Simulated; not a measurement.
# Amorphous ZrO2: valence band and core levels, part 5 of 7

Aim: make a small model of amorphous ZrO2 and see how disorder spreads its core levels and valence spectrum.

DFT, LDA, plane-wave PAW, default files, scalar-relativistic.

So far. Step 5 (Dynamics at 300 K): Beyond half the shortest lattice vector, 3.9 Å, g(r) counts periodic images.

### 6. Relaxation

The quenched cell is relaxed to a local minimum.

input.yaml reads:

```yaml
crystal:
  lattice:
    - [7.7870889383, 0.0, 0.0]
    - [0.0, 7.7870889383, 0.0]
    - [0.0, 0.0, 7.7870889383]
  atoms:
    - { symbol: Zr, position: [0.6030713065, 0.6164377635, 0.7527860548] }
    - { symbol: Zr, position: [0.4103389938, -0.0615842346, 0.4741593675] }
    - { symbol: Zr, position: [0.3677975396, 0.9117515391, 0.9845058528] }
    - { symbol: Zr, position: [0.8354256284, 0.8791642003, 0.0170117387] }
    - { symbol: Zr, position: [0.3819309959, 0.3023544854, 0.0984074027] }
    - { symbol: Zr, position: [0.1574614495, 0.2619269322, 0.5445128238] }
    - { symbol: Zr, position: [0.7065117327, 0.2151306549, 0.7649342663] }
    - { symbol: Zr, position: [1.0757895578, 0.6194798097, 0.807919336] }
    - { symbol: Zr, position: [0.735634911, 0.2324669667, 0.3938835586] }
    - { symbol: Zr, position: [0.9720800024, 0.2796479968, 0.066777719] }
    - { symbol: Zr, position: [0.6006903774, 0.6400084778, 0.2665098059] }
    - { symbol: Zr, position: [0.1113563098, 0.6523521891, 0.2487684228] }
    - { symbol: O, position: [0.1075257141, 0.8199921811, 1.0139940453] }
    - { symbol: O, position: [0.8520772272, 0.751583789, 0.7820288489] }
    - { symbol: O, position: [0.177959832, 0.5046816038, 0.613848368] }
    - { symbol: O, position: [0.5715916186, 0.0962230897, 0.9757796766] }
    - { symbol: O, position: [0.2850784012, 0.0947686629, 0.6574983067] }
    - { symbol: O, position: [0.4955975128, 0.3977495838, 0.8566257983] }
    - { symbol: O, position: [0.6780683512, 0.4219852981, 0.5644984463] }
    - { symbol: O, position: [0.4691278664, 0.1671434918, 0.3110400532] }
    - { symbol: O, position: [0.4328657059, -0.1539461155, 0.2207563347] }
    - { symbol: O, position: [0.7575900934, 0.4076355499, 0.2096084204] }
    - { symbol: O, position: [0.1527139714, 0.4826284398, 0.0233591411] }
    - { symbol: O, position: [-0.1030215874, 0.1107451707, 0.8981051523] }
    - { symbol: O, position: [0.6263664279, 0.0606628702, 0.5845508579] }
    - { symbol: O, position: [-0.0759271306, 0.1921917472, 0.5626419045] }
    - { symbol: O, position: [0.1819448355, 0.8288276871, 0.4006362228] }
    - { symbol: O, position: [0.8933659913, 0.4320514551, 0.8731485258] }
    - { symbol: O, position: [0.860400677, 0.0838678325, 1.2165503378] }
    - { symbol: O, position: [0.3946502399, 0.5211797887, 0.2286807188] }
    - { symbol: O, position: [0.2166710023, 0.1275005334, 0.0248886094] }
    - { symbol: O, position: [0.1131736425, 0.3374909211, 0.2991034542] }
    - { symbol: O, position: [0.6077355617, 0.7207526693, 0.0074412939] }
    - { symbol: O, position: [0.571823138, 0.7384905847, 0.5151236524] }
    - { symbol: O, position: [0.3492836816, 0.7448206197, 0.797168825] }
    - { symbol: O, position: [0.8634091734, 0.7197480299, 0.2273018866] }
kpoints:
  mp_grid: { grid: [2, 2, 2] }
scf:
  occupations: { method: fermi_dirac, width: 0.03 }
  n_extra_bands: 26
hamiltonian:
  xc: lda
  pseudopotentials: { kind: paw }
output:
  forces: true
relax:
  f_tol: 0.05
  max_steps: 60
```

Run with:

```sh
> dft run input.yaml --threads 8 --pin off --max-ram 40960MiB --backend cuda --events-out ev --progress --plain --runs-dir out
```

Numbers of over 12 decimals in the logs are rounded to 6 here.

Log:

```text
[...]
Crystal: 36 atoms, lattice volume = 472.199 Å³
Basis set: ecut = 420 eV, 9171 PW (Γ)
Bands: 170, of which v1, the nominal top of the filled ones, is band 144 counted from 1 (143 counted from 0)
Symmetry: 1 space group operations
[...]
k-points: 8
[...]
SCF iter   1: F=—  HF=-62311.726829 eV  |F-HF|=—  |Δ(HF+E_count)|=         —  Δρ=1.70e-2  dr2=1.29e0  ethr=1.77e-3  ⟨swp⟩=5.0  Hψ=5013  notcnv=0  defer=50
[...]
SCF iter   2: F=—  HF=-62311.455067 eV  |F-HF|=—  |Δ(HF+E_count)|=   2.72e-1  Δρ=6.55e-3  dr2=1.14e-1  ethr=4.49e-4  ⟨swp⟩=2.0  Hψ=2378  notcnv=0  defer=158
[...]
SCF iter   6: F=-62311.424381 eV  HF=-62311.424396 eV  |F-HF|=1.43e-5  |Δ(HF+E_count)|=   7.76e-6  Δρ=9.17e-5  dr2=4.48e-5  ethr=2.17e-8  ⟨swp⟩=2.8  Hψ=4387  notcnv=0
SCF 1 converged in 6 iterations: F = -62311.424381 eV  dr2 = 4.48e-5
[...]
relax step   1: F+E_penalty+E_count = -62311.42438124 eV  Δ(F+E_penalty+E_count) = +0.000e0 eV  max|allowed force component| = 2.207e0 eV/Å  Δτ_max = 0.0000 Å  (6 SCF iters, dr2 threshold 6.25e-5 eV, accepted)
[...]
SCF 2 converged in 7 iterations: F = -62313.385737 eV  dr2 = 1.19e-5
relax step   2: F+E_penalty+E_count = -62313.38573718 eV  Δ(F+E_penalty+E_count) = -1.961e0 eV  max|allowed force component| = 1.288e0 eV/Å  Δτ_max = 0.1960 Å  (7 SCF iters, dr2 threshold 1.00e-4 eV, accepted)
[...]
SCF 3 converged in 7 iterations: F = -62314.389025 eV  dr2 = 4.82e-6
relax step   3: F+E_penalty+E_count = -62314.38902546 eV  Δ(F+E_penalty+E_count) = -1.003e0 eV  max|allowed force component| = 6.005e-1 eV/Å  Δτ_max = 0.2000 Å  (7 SCF iters, dr2 threshold 1.00e-4 eV, accepted)
[... from here on, the SCF cycles and remarks between the steps are left out ...]
relax step   4: F+E_penalty+E_count = -62314.83745384 eV  Δ(F+E_penalty+E_count) = -4.484e-1 eV  max|allowed force component| = 4.790e-1 eV/Å  Δτ_max = 0.2000 Å  (6 SCF iters, dr2 threshold 7.84e-5 eV, accepted)
relax step   5: F+E_penalty+E_count = -62315.14255648 eV  Δ(F+E_penalty+E_count) = -3.051e-1 eV  max|allowed force component| = 2.391e-1 eV/Å  Δτ_max = 0.2000 Å  (7 SCF iters, dr2 threshold 4.99e-5 eV, accepted)
relax step   7: F+E_penalty+E_count = -62315.22460109 eV  Δ(F+E_penalty+E_count) = -2.152e-2 eV  max|allowed force component| = 1.664e-1 eV/Å  Δτ_max = 0.2000 Å  (7 SCF iters, dr2 threshold 3.07e-6 eV, accepted)
relax step   9: F+E_penalty+E_count = -62315.30139086 eV  Δ(F+E_penalty+E_count) = -7.601e-2 eV  max|allowed force component| = 4.588e-1 eV/Å  Δτ_max = 0.2000 Å  (7 SCF iters, dr2 threshold 6.91e-5 eV, accepted)
relax step  11: F+E_penalty+E_count = -62315.51460234 eV  Δ(F+E_penalty+E_count) = -2.101e-1 eV  max|allowed force component| = 3.051e-1 eV/Å  Δτ_max = 0.2000 Å  (7 SCF iters, dr2 threshold 1.00e-4 eV, accepted)
relax step  13: F+E_penalty+E_count = -62315.89413855 eV  Δ(F+E_penalty+E_count) = -2.065e-1 eV  max|allowed force component| = 5.613e-1 eV/Å  Δτ_max = 0.1948 Å  (6 SCF iters, dr2 threshold 3.57e-5 eV, accepted)
relax step  15: F+E_penalty+E_count = -62316.14849960 eV  Δ(F+E_penalty+E_count) = -7.732e-2 eV  max|allowed force component| = 1.147e-1 eV/Å  Δτ_max = 0.2000 Å  (7 SCF iters, dr2 threshold 6.39e-6 eV, accepted)
relax step  17: F+E_penalty+E_count = -62316.24381524 eV  Δ(F+E_penalty+E_count) = -8.415e-2 eV  max|allowed force component| = 1.584e-1 eV/Å  Δτ_max = 0.2000 Å  (6 SCF iters, dr2 threshold 7.54e-5 eV, accepted)
relax step  19: F+E_penalty+E_count = -62316.41938834 eV  Δ(F+E_penalty+E_count) = -1.068e-1 eV  max|allowed force component| = 4.743e-1 eV/Å  Δτ_max = 0.1951 Å  (7 SCF iters, dr2 threshold 6.47e-6 eV, accepted)
relax step  21: F+E_penalty+E_count = -62316.58984086 eV  Δ(F+E_penalty+E_count) = -1.351e-1 eV  max|allowed force component| = 1.820e-1 eV/Å  Δτ_max = 0.2000 Å  (6 SCF iters, dr2 threshold 1.00e-4 eV, accepted)
relax step  23: F+E_penalty+E_count = -62316.63415600 eV  Δ(F+E_penalty+E_count) = -1.997e-2 eV  max|allowed force component| = 1.087e-1 eV/Å  Δτ_max = 0.2000 Å  (9 SCF iters, accepted)
relax step  25: F+E_penalty+E_count = -62316.64533530 eV  Δ(F+E_penalty+E_count) = -1.118e-2 eV  max|allowed force component| = 4.508e-2 eV/Å  Δτ_max = 0.0890 Å  (9 SCF iters, accepted)
[...]
relax step  27: F+E_penalty+E_count = -62316.64730242 eV  Δ(F+E_penalty+E_count) = -1.211e-3 eV  max|allowed force component| = 1.313e-2 eV/Å  Δτ_max = 0.0223 Å  (7 SCF iters, accepted)
[...]
atom   7  Zr    -0.00104537    -0.00314715    -0.00719455
  atom   8  Zr    -0.00144456     0.00165797    -0.00492756
  atom   9  Zr     0.00012543    -0.00226303     0.01090853
  atom  10  Zr     0.00133139    -0.00126547    -0.00022344
  atom  11  Zr     0.00085580     0.01312921     0.00190640
  atom  12  Zr    -0.00032927    -0.00304729     0.00236337
  atom  13  O     -0.00212449     0.00098114     0.00304897
  atom  14  O      0.00036216     0.00194210     0.00054853
  atom  15  O      0.00117161    -0.00430535     0.00092990
  atom  16  O      0.00602736    -0.00347276    -0.00257295
  atom  17  O      0.00093076    -0.00206034     0.00077964
  atom  18  O     -0.00537583     0.00156875    -0.00358509
  atom  19  O      0.00008617    -0.00551784    -0.00325480
  atom  20  O      0.00034673    -0.00097221     0.00460012
  atom  21  O      0.00077864     0.00255656    -0.00033337
  atom  22  O      0.00213993    -0.00226066    -0.00115941
  atom  23  O     -0.00020091     0.00276693     0.00162335
  atom  24  O     -0.00034433    -0.00171128     0.00205883
  atom  25  O      0.00426797     0.00277414    -0.00343267
  atom  26  O     -0.00697546    -0.00464159     0.00219882
  atom  27  O      0.00042387     0.00406459    -0.00174744
  atom  28  O      0.00679648    -0.00101704     0.00338823
  atom  29  O      0.00282131    -0.00266032    -0.00434249
  atom  30  O      0.00000125    -0.00161910    -0.00187281
  atom  31  O     -0.00602985     0.00089820     0.00102246
  atom  32  O     -0.00452844    -0.00329518    -0.00298887
  atom  33  O      0.00023412    -0.00247915     0.00021187
  atom  34  O     -0.00122460     0.00048978     0.00178668
  atom  35  O     -0.00008952     0.00268025     0.00132027
  atom  36  O     -0.00029755     0.00126422     0.00037724
  max |Σ_I F_I| component: 4.85e-5 eV/Å
--- Relaxed structure (27 steps of the walk, 26 accepted, 0 SCFs on fresh bases) ---
  F+E_penalty+E_count = -62316.64730242 eV   max|allowed force component| = 1.313e-2 eV/Å
  atoms:
    - { symbol: Zr, position: [0.705987, 0.604986, 0.703336] }
    - { symbol: Zr, position: [0.369301, -0.106431, 0.555457] }
    - { symbol: Zr, position: [0.378499, 0.942629, 1.042940] }
    - { symbol: Zr, position: [0.878844, 0.888809, 0.052297] }
    - { symbol: Zr, position: [0.377197, 0.338288, -0.00156842] }
    - { symbol: Zr, position: [0.086082, 0.286196, 0.575621] }
    - { symbol: Zr, position: [0.681470, 0.214465, 0.735601] }
    - { symbol: Zr, position: [1.134555, 0.639673, 0.799335] }
    - { symbol: Zr, position: [0.678823, 0.205284, 0.347819] }
    - { symbol: Zr, position: [0.976327, 0.287092, 0.088614] }
    - { symbol: Zr, position: [0.642609, 0.624225, 0.280511] }
    - { symbol: Zr, position: [0.163612, 0.637659, 0.270112] }
    - { symbol: O, position: [0.138800, 0.807373, 1.036197] }
    - { symbol: O, position: [0.885531, 0.759164, 0.817782] }
    - { symbol: O, position: [0.252290, 0.402942, 0.753365] }
    - { symbol: O, position: [0.482635, 0.113544, 0.868814] }
    - { symbol: O, position: [0.193148, 0.062741, 0.595086] }
    - { symbol: O, position: [0.587766, 0.436686, 0.855359] }
    - { symbol: O, position: [0.656860, 0.428163, 0.503629] }
    - { symbol: O, position: [0.487151, 0.156432, 0.182936] }
    - { symbol: O, position: [0.344532, -0.161070, 0.294960] }
    - { symbol: O, position: [0.756681, 0.403293, 0.181295] }
    - { symbol: O, position: [0.134185, 0.488857, 0.031608] }
    - { symbol: O, position: [-0.145748, 0.127280, 0.910537] }
    - { symbol: O, position: [0.542919, 0.092374, 0.541129] }
    - { symbol: O, position: [-0.140637, 0.164644, 0.551374] }
    - { symbol: O, position: [0.174404, 0.680951, 0.537130] }
    - { symbol: O, position: [0.919112, 0.449173, 0.726081] }
    - { symbol: O, position: [0.881001, 0.083222, 1.229935] }
    - { symbol: O, position: [0.415451, 0.520514, 0.193431] }
    - { symbol: O, position: [0.194154, 0.148127, 0.038991] }
    - { symbol: O, position: [0.091999, 0.381355, 0.336667] }
    - { symbol: O, position: [0.628477, 0.813316, 0.086056] }
    - { symbol: O, position: [0.611132, 0.749600, 0.510634] }
    - { symbol: O, position: [0.370044, 0.780618, 0.802333] }
    - { symbol: O, position: [0.902967, 0.705740, 0.249153] }
```

It took 11 s on 1 × NVIDIA GB200 with 8 threads of Arm Neoverse V2, shared host; peak memory 1.2 GiB; 40 s of CPU time.

Step by step:

```
step  energy less that of the first step (eV)  largest force component (eV/Å)
   1                                   0.0000                          2.2067
   3                                  -2.9646                          0.6005
   5                                  -3.7182                          0.2391
   7                                  -3.8002                          0.1664
   9                                  -3.8770                          0.4588
  11                                  -4.0902                          0.3051
  13                                  -4.4698                          0.5613
  15                                  -4.7241                          0.1147
  17                                  -4.8194                          0.1584
  19                                  -4.9950                          0.4743
  21                                  -5.1655                          0.1820
  23                                  -5.2098                          0.1087
  25                                  -5.2210                          0.0451
  27                                  -5.2229                          0.0131
```

The atoms that moved most (Å):

```
atom      dx      dy      dz  length
 O27  -0.059  -1.152   1.063   1.568
 O15   0.579  -0.792   1.086   1.464
 O28   0.200   0.133  -1.145   1.170
 O16  -0.693   0.135  -0.833   1.092
 O20   0.140  -0.083  -0.998   1.011
 O33   0.162   0.721   0.612   0.959
 O17  -0.716  -0.249  -0.486   0.900
 O21  -0.688  -0.055   0.578   0.900
```

This step gave:

```
free energy       : -62316.6473 eV
Fermi energy      : 10.18 eV
gap by band count : 3.346 eV
```

The relaxation ends 145 meV an atom lower, with a largest force component of 0.013 eV/Å.

(Part 5 of 7 ends here.)

[Logs are printed without paths, hosts, clocks, repeated set-up lines and the standing remarks that a program may print on its own settings, such as how far it seeks lower states.]

[Hosts, paths, dates, database ids (printed as entryN), source tags and the programs' standing remarks are cut or masked in the printed files.]

[Maps of the electrostatic potential energy from the program leave out the sawtooth potential of an applied field or a dipole correction, so their vacuum need not be flat; work functions include it.]
